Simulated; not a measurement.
# Stack of Mo2NF2 MXene under Ti2N(OH)2 MXene, unshifted in a perpendicular field

Aim: how the stack of Mo2NF2 MXene under Ti2N(OH)2 MXene, unshifted screens a field along its normal, and what the field does to its bands. A positive field points along +c.

Calculated with an electronic-structure code; plane-wave DFT, PBE-D3(BJ), built-in PAW.

Report form: the programs' logs are mostly left out.

## (1) Starting point

The cell holds 12 atoms: 2 F, 2 Mo, 2 N, 2 H, 2 O and 2 Ti. Cell: a = 2.991 Å, b = 2.991 Å, c = 57.823 Å, α = 90.0°, β = 90.0°, γ = 120.0°. Regions: layer 1: Mo2NF2 MXene, 5 atoms (2 F, 2 Mo and 1 N); layer 2: Ti2N(OH)2 MXene, 7 atoms (2 H, 2 O, 2 Ti and 1 N). Vacuum lies along c.

## (2) Relaxing the slab

The starting cell is a guess, so the in-plane lattice and the atoms are relaxed first, with the slab cut off from its images along the normal.

File input.yaml:

```yaml
crystal:
  lattice:
    - [2.990988, 0.0, 0.0]
    - [-1.495494, 2.5902715904, 0.0]
    - [0.0, 0.0, 57.8233911724]
  atoms:
    - { symbol: F, position: [0.3333333333, 0.6666666667, 0.3839276727] }
    - { symbol: Mo, position: [0.6666666667, 0.3333333333, 0.4005041248], spin: 1.0 }
    - { symbol: "N", position: [0.0, 0.0, 0.4206563196] }
    - { symbol: Mo, position: [0.3333333333, 0.6666666667, 0.4408085145], spin: 1.0 }
    - { symbol: F, position: [0.6666666667, 0.3333333333, 0.4573849666] }
    - { symbol: H, position: [0.3333333333, 0.6666666667, 0.5006200649] }
    - { symbol: O, position: [0.3333333333, 0.6666666667, 0.5175682234] }
    - { symbol: Ti, position: [0.6666666667, 0.3333333333, 0.5376787795], spin: 1.0 }
    - { symbol: "N", position: [0.0, 0.0, 0.5583461961] }
    - { symbol: Ti, position: [0.3333333333, 0.6666666667, 0.5790136126], spin: 1.0 }
    - { symbol: O, position: [0.6666666667, 0.3333333333, 0.5991241688] }
    - { symbol: H, position: [0.6666666667, 0.3333333333, 0.6160723273] }
  periodic: [true, true, false]
magnetization:
  spin_polarized: true
kpoints:
  mp_grid: { grid: [12, 12, 1] }
hamiltonian:
  xc: pbe
  dispersion: d3bj
scf:
  occupations: { method: fermi_dirac, width: 0.05 }
  convergence: { dr2_threshold: 1.0e-09 }
relax:
  f_tol: 0.004
  max_steps: 90
  cell: {}
output:
  write_potential: true
  write_density: true
  volumetric_format: npy
```

On the command line:

```console
$ dft run input.yaml --threads 4 --pin off --max-ram 6144MiB --backend cpu --events-out ev --progress --plain --runs-dir out
```

Wall time 7.2 min (4 threads of Intel Xeon Platinum 8488C (Sapphire Rapids), shared host); peak memory 1.5 GiB; 28 min of CPU time.

Step by step:

```
step  energy less that of the first step (eV)  largest force component (eV/Å)  volume (Å³)
   1                                   0.0000                          6.2082       447.99
   2                                  -2.3746                          3.2053       461.15
   3                                  -3.2314                          2.0174       460.02
   4                                  -3.6907                          0.7948       453.43
   5                                  -4.0461                          1.4951       440.80
   6                                  -4.3035                          0.5299       425.70
   7                                  -4.3522                          0.3364       419.53
   8                                  -4.3659                          0.3056       417.27
   9                                  -4.3686                          0.0508       417.52
  10                                  -4.3687                          0.0044       417.54
  11                                  -4.3688                          0.0010       417.53
 12*                                  -4.3472                          0.0040       417.53
  13                                  -4.3486                          0.0042       416.50
  14                                  -4.3485                          0.0009       416.61
 15*                                  -4.3473                          0.0009       416.61
```

Relaxation steps marked * repeat the geometry before them on a plane-wave basis chosen anew for their cell, so energy and pressure can jump there.

Forces are held to the 6 operations that the run works with; a distortion that breaks them can't arise in this run.

```csv
cell as run,before,after,change
a (Å),2.991,2.884,-3.6 %
b (Å),2.991,2.884,-3.6 %
```

The atoms that moved most (Å, along periodic axes as changes of fractional coordinates times the final cell, across vacuum about the mean position):

```
atom     dx     dy      dz  length
  F5  0.000  0.000   0.939   0.939
  F1  0.000  0.000  -0.708   0.708
 Mo4  0.000  0.000   0.260   0.260
 Mo2  0.000  0.000  -0.175   0.175
  O7  0.000  0.000  -0.119   0.119
  H6  0.000  0.000  -0.116   0.116
Ti10  0.000  0.000  -0.109   0.109
  N9  0.000  0.000  -0.071   0.071
```

Numbers from this step:

* energy at zero smearing: -18471.4519 eV

The lattice constant a goes from 2.991 to 2.884 Å.

## (3) Atoms held, field 0, start network

A sawtooth potential applies the field, turning back in the middle of the vacuum. With the dipole correction the typed value is the field outside the slab. The induced dipole is small, so the SCF threshold is tight.

The cell differs from the one that the last finished run ended in (c 57.823 → 32.158 Å).

File input.yaml:

```yaml
crystal:
  lattice:
    - [2.8843600221, 0.0, 0.0]
    - [-1.442180011, 2.4979290528, 0.0]
    - [0.0, 0.0, 32.1583720408]
  atoms:
    - { symbol: F, position: [0.3333333333, 0.6666666667, 0.2798649132] }
    - { symbol: Mo, position: [0.6666666667, 0.3333333333, 0.3262412443] }
    - { symbol: "N", position: [0.0, 0.0, 0.3701117919] }
    - { symbol: Mo, position: [0.3333333333, 0.6666666667, 0.4122416144] }
    - { symbol: F, position: [0.6666666667, 0.3333333333, 0.4631404138] }
    - { symbol: H, position: [0.3333333333, 0.6666666667, 0.5080936097] }
    - { symbol: O, position: [0.3333333333, 0.6666666667, 0.538471633] }
    - { symbol: Ti, position: [0.6666666667, 0.3333333333, 0.5773328988] }
    - { symbol: "N", position: [0.0, 0.0, 0.6132861188] }
    - { symbol: Ti, position: [0.3333333333, 0.6666666667, 0.6492645337] }
    - { symbol: O, position: [0.6666666667, 0.3333333333, 0.6897939866] }
    - { symbol: H, position: [0.6666666667, 0.3333333333, 0.7201350868] }
kpoints:
  mp_grid: { grid: [18, 18, 1] }
  band_path:
    path: [[0, 0, 0], [0.5, 0, 0], [0.33333333, 0.33333333, 0], [0, 0, 0]]
    npoints: 16
hamiltonian:
  xc: pbe
  dispersion: d3bj
scf:
  occupations: { method: fermi_dirac, width: 0.05 }
  convergence: { dr2_threshold: 1.0e-10 }
efield:
  axis: 3
  dipole_correction: true
  ramp_position: 0.97
  ramp_width: 0.06
  amplitude: 0
output:
  dos: { projected: true, e_range: [-6, 5] }
  bader: true
  write_potential: true
  write_density: true
  volumetric_format: npy
  elf: true
```

Elapsed: 40 s, on 4 threads; peak memory 1 GiB; 2.6 min of CPU time.

This step gave:

```
energy at zero smearing        : -18471.4713 eV
work function, upper face      : 2.257 eV
work function, lower face      : 5.622 eV
dipole along the normal        : 0.1340 e·Å
step between the vacuum levels : -3.365 eV
```

Running mean over a fixed 2.5 Å (it still follows the layers) of the planar mean; the ramp of the sawtooth is left out. The electron's electrostatic potential energy less the Fermi level by z:

| z (Å) | electron's electrostatic potential energy less the Fermi level (eV) |
| --- | --- |
| 4 | 5.62 |
| 5 | 5.62 |
| 6 | 5.62 |
| 7 | 5.50 |
| 8 | 2.34 |
| 9 | -4.27 |
| 10 | -13.0 |
| 11 | -14.4 |
| 12 | -13.1 |
| 13 | -14.0 |
| 14 | -11.9 |
| 15 | -3.48 |
| 16 | -1.89 |
| 17 | -4.66 |
| 18 | -9.86 |
| 19 | -11.9 |
| 20 | -12.4 |
| 21 | -11.1 |
| 22 | -7.64 |
| 23 | -2.85 |
| 24 | 0.357 |
| 25 | 1.72 |
| 26 | 2.11 |
| 27 | 2.22 |
| 28 | 2.25 |

The density of states has structure finer than the step of the table below, so its rows give means over 0.2 eV, whole bins alone (the curve runs from -6 to 1.36 eV). Peaks (eV: height): -5.97: 25.0, -5.81: 21.6, -5.31: 9.56, -0.84: 5.63, -0.57: 9.37, 0.97: 15.7, 1.20: 11.8.

Density of states against energy, zero at the Fermi level; means over each step:

energy (eV), density of states (states/eV a cell) and a bar:
```
     -5.8       14.3 ##############################
     -5.6        6.5 #############
     -5.4        6.7 #############
     -5.2        7.3 ###############
     -5.0        6.2 ############
     -4.8        3.3 ######
     -4.6        3.0 #####
     -4.4        1.8 ##
     -4.2        1.1 #
     -4.0        1.2 #
     -3.8        1.1 #
     -3.6        0.7 
     -3.4        0.8 
     -3.2        1.2 #
     -3.0        1.7 ##
     -2.8        1.2 #
     -2.6        1.3 #
     -2.4        1.2 #
     -2.2        1.7 ##
     -2.0        2.6 ####
     -1.8        3.8 #######
     -1.6        3.7 #######
     -1.4        2.9 #####
     -1.2        3.5 ######
     -1.0        3.0 #####
     -0.8        2.9 #####
     -0.6        4.7 #########
     -0.4        4.7 #########
     -0.2        4.1 ########
      0.0        4.1 #######
      0.2        3.7 #######
      0.4        4.3 ########
      0.6        5.6 ###########
      0.8        8.6 #################
      1.0       10.8 ######################
      1.2        8.3 #################
```

Projected DOS per atom over height of the atomic layer and energy from the Fermi level. Layers: F Mo N Mo F H O Ti N Ti O H from below.

Ten even steps from '_' (0.00 states/eV) to '@' (2.93 states/eV), each cell a mean:
```
__++__++______**__**____
__%%__%%______++__++____
__==__++______::__::____
__--__--______..__::____
__--__--______::__::____
__++..++______..__..____
__::__::______..__..____
__--__--______..__..____
__--__--______..__..____
__--__==______..__..____
__..__..______..__..____
________________________
__..__..________________
__..__..________________
__..__..________________
________________________
________________________
____________::__::__..__
____--______::__..__..__
____::______##..::..**__
____::______++..==..==__
**..==::##__==--@@--##__
```
Columns: height of the atomic layer (Å) from 9 to 23.2 (not evenly spaced); rows upwards: energy from the Fermi level (eV) from -5.96 to 1.33.

Electronic bands along the path, in eV, zero at the Fermi level:

```csv
point,band 42,band 43,band 44,band 45,band 46,band 47,band 48,band 49
Γ,-1.49,-1.49,-0.88,-0.64,-0.26,-0.26,-0.15,-0.15
halfway,-1.73,-1.63,-0.80,-0.32,-0.02,0.26,0.51,0.79
M,-2.69,-1.93,0.75,0.98,1.23,1.76,2.02,2.07
halfway,-1.49,-1.45,0.45,0.78,1.03,1.09,1.25,1.35
K,-0.61,-0.52,-0.37,0.42,0.50,0.64,0.75,0.80
halfway,-2.16,-1.26,-1.03,-0.63,-0.52,0.65,0.87,1.03
Γ,-1.49,-1.49,-0.88,-0.64,-0.26,-0.26,-0.15,-0.15
```

Valence density in the ca plane at fractional y = 0.333, with atoms of Mo and F and Ti and O and H within 0.2 Å of it. It is the smooth field of the valence electrons, not physical close to the nuclei.

Ten steps, logarithmic in the rise over the least value, from '0' (0 e/Å³) to '9' (11 e/Å³), each cell a mean:
```
55310012246653322223554210000000000000000000
89631001368974222235786531000000000000000000
99731001379985221236887641000000000000000000
88631011268874222235776431000000000000000000
44310112235643332223453210000000000000000000
21100123322233433432221100000000000000000000
11001123332234444432111000000000000000000000
22100123322333333332221100000000000000000000
```
Columns run along c (16.0 Å, from fractional 0.46 to 0.95 of the cell), rows up along a (2.9 Å). Atoms in or near the plane, at fractional coordinates: F at (0.46, 0.67), Ti at (0.58, 0.67), O at (0.69, 0.67), H at (0.72, 0.67).

ELF in the ca plane at fractional y = 0.333, with atoms of Mo and F and Ti and O and H within 0.2 Å of it. It is the smooth field of the valence electrons, not physical close to the nuclei.

Ten even steps from '0' (0.00) to '9' (0.98), each cell a mean:
```
00111136641222122136773001221453123110378755
00000266674111232167786100004535312211676789
00000475476111232266577200005404512212663699
00000267664111232157786100003545312211687788
00122125631332122126763001331343133111277654
01355212223563134211210014663112464122023210
02466312224664245310000024675113674123100000
01354212322553134112320013663111464111024311
```
Columns run along c (16.0 Å, from fractional 0.24 to 0.73 of the cell), rows up along a (2.9 Å). Atoms in or near the plane, at fractional coordinates: Mo at (0.33, 0.67), F at (0.46, 0.67), Ti at (0.58, 0.67), O at (0.69, 0.67), H at (0.72, 0.67).

Electrostatic potential energy in the ca plane at fractional y = 0.333, with atoms of Mo and F and Ti and O and H within 0.2 Å of it. With pseudopotentials it is smooth inside the atoms' cores, unlike the true potential.

Ten even steps from '0' (-48 eV) to '9' (10 eV), each cell a mean:
```
99999999999999999999986312588888788877999999
99999999999999999999984000168998888522699998
99999999999999999999983000068999898301599998
99999999999999999999984000278998888523799998
99999999999999999999987423588887778888999999
99999999999999999999998777888876568899999999
99999999999999999999998888888875457899999999
99999999999999999999998777888876568899999999
```
Columns run along c (16.0 Å, from fractional 0.05 to 0.55 of the cell; values clipped at the 3rd and 97th percentile), rows up along a (2.9 Å). Atoms in or near the plane, at fractional coordinates: Mo at (0.33, 0.67), F at (0.46, 0.67).

The work function of the upper face is 2.26 eV.

## (4) Single point, field 0.05 V/Å

Edit input.yaml of step 3 so:

```diff
@@ -34,6 +34,4 @@
   ramp_width: 0.06
-  amplitude: 0
+  amplitude: 0.05
 output:
-  dos: { projected: true, e_range: [-6, 5] }
-  bader: true
   write_potential: true
@@ -41,2 +39 @@
   volumetric_format: npy
-  elf: true
```

Elapsed: 24 s, on 4 threads; peak memory 0.97 GiB.

The dipole is 0.169 e·Å, 0.0346 e·Å from its value without field.

## (5) Single point, field -0.05 V/Å

Edit input.yaml of step 4 so:

```diff
@@ -34,3 +34,3 @@
   ramp_width: 0.06
-  amplitude: 0.05
+  amplitude: -0.05
 output:
```

Elapsed: 24 s, on 4 threads; peak memory 0.98 GiB; 93 s of CPU time.

The dipole is 0.0992 e·Å, -0.0347 e·Å from its value without field.

## (6) Atoms held, field 0.1 V/Å

Edit input.yaml of step 5 so:

```diff
@@ -32,5 +32,5 @@
   dipole_correction: true
-  ramp_position: 0.97
-  ramp_width: 0.06
-  amplitude: -0.05
+  ramp_position: 0.9381
+  ramp_width: 0.1157
+  amplitude: 0.1
 output:
```

Run time: 24 s. Hardware: 4 threads; peak memory 0.97 GiB; 94 s of CPU time.

The dipole is 0.203 e·Å, 0.0690 e·Å from its value without field.

## (7) Single point, field 0.2 V/Å

Edit input.yaml of step 6 so:

```diff
@@ -34,3 +34,3 @@
   ramp_width: 0.1157
-  amplitude: 0.1
+  amplitude: 0.2
 output:
```

The job ended after 23 s (4 threads; peak memory 0.97 GiB; 90 s of CPU time).

The dipole is 0.271 e·Å, 0.137 e·Å from its value without field.

## (8) Single point, field 0.3 V/Å

Edit input.yaml of step 7 so:

```diff
@@ -32,6 +32,8 @@
   dipole_correction: true
-  ramp_position: 0.9381
-  ramp_width: 0.1157
-  amplitude: 0.2
+  ramp_position: 0.9359
+  ramp_width: 0.1201
+  amplitude: 0.3
 output:
+  dos: { projected: true, e_range: [-6, 5] }
+  bader: true
   write_potential: true
@@ -39 +41,2 @@
   volumetric_format: npy
+  elf: true
```

Run time: 44 s. Hardware: 4 threads; peak memory 1 GiB.

The dipole is 0.339 e·Å, 0.205 e·Å from its value without field.

## (9) Response, atoms held

This step: plane-wave DFT, PBE-D3(BJ), built-in PAW; response to a field along the normal, atoms held.

The dipoles give the slope, and the difference of two potentials shows where the field is screened.

Numbers from this step:

```
equivalent conductor thickness p/(ε₀AE) : 17.37 Å
distance between the outer atoms        : 14.16 Å
```

Dipole of the cell against applied field:

```csv
applied field (V/Å),dipole of the cell (e·Å)
-0.050,0.0992
0.000,0.134
0.050,0.169
0.100,0.203
0.200,0.271
0.300,0.339
```

Local field over the applied field, running mean. From the potentials at -0.05 and 0.05 V/Å; running mean over 2.5 Å. Table of local field over applied field by z:

```csv
z (Å),local field over applied field
5,1.000
6,0.996
7,0.950
8,0.728
9,0.420
10,0.153
11,0.0391
12,-0.00345
13,0.00195
14,0.00121
15,-0.00172
16,-0.00121
17,-3.5e-4
18,-5.6e-4
19,0.00226
20,-0.0138
21,-0.0532
22,-0.115
23,-0.157
24,-0.0481
25,0.275
26,0.638
27,0.857
```

[end of part 1 of 2]

[Logs are printed without paths, hosts, clocks, repeated set-up lines and the standing remarks that a program may print on its own settings, such as how far it seeks lower states.]

[Hosts, paths, dates, database ids (printed as entryN), source tags and the programs' standing remarks are cut or masked in the printed files.]

[Maps of the electrostatic potential energy from the program leave out the sawtooth potential of an applied field or a dipole correction, so their vacuum need not be flat; planar profiles and work functions include it.]
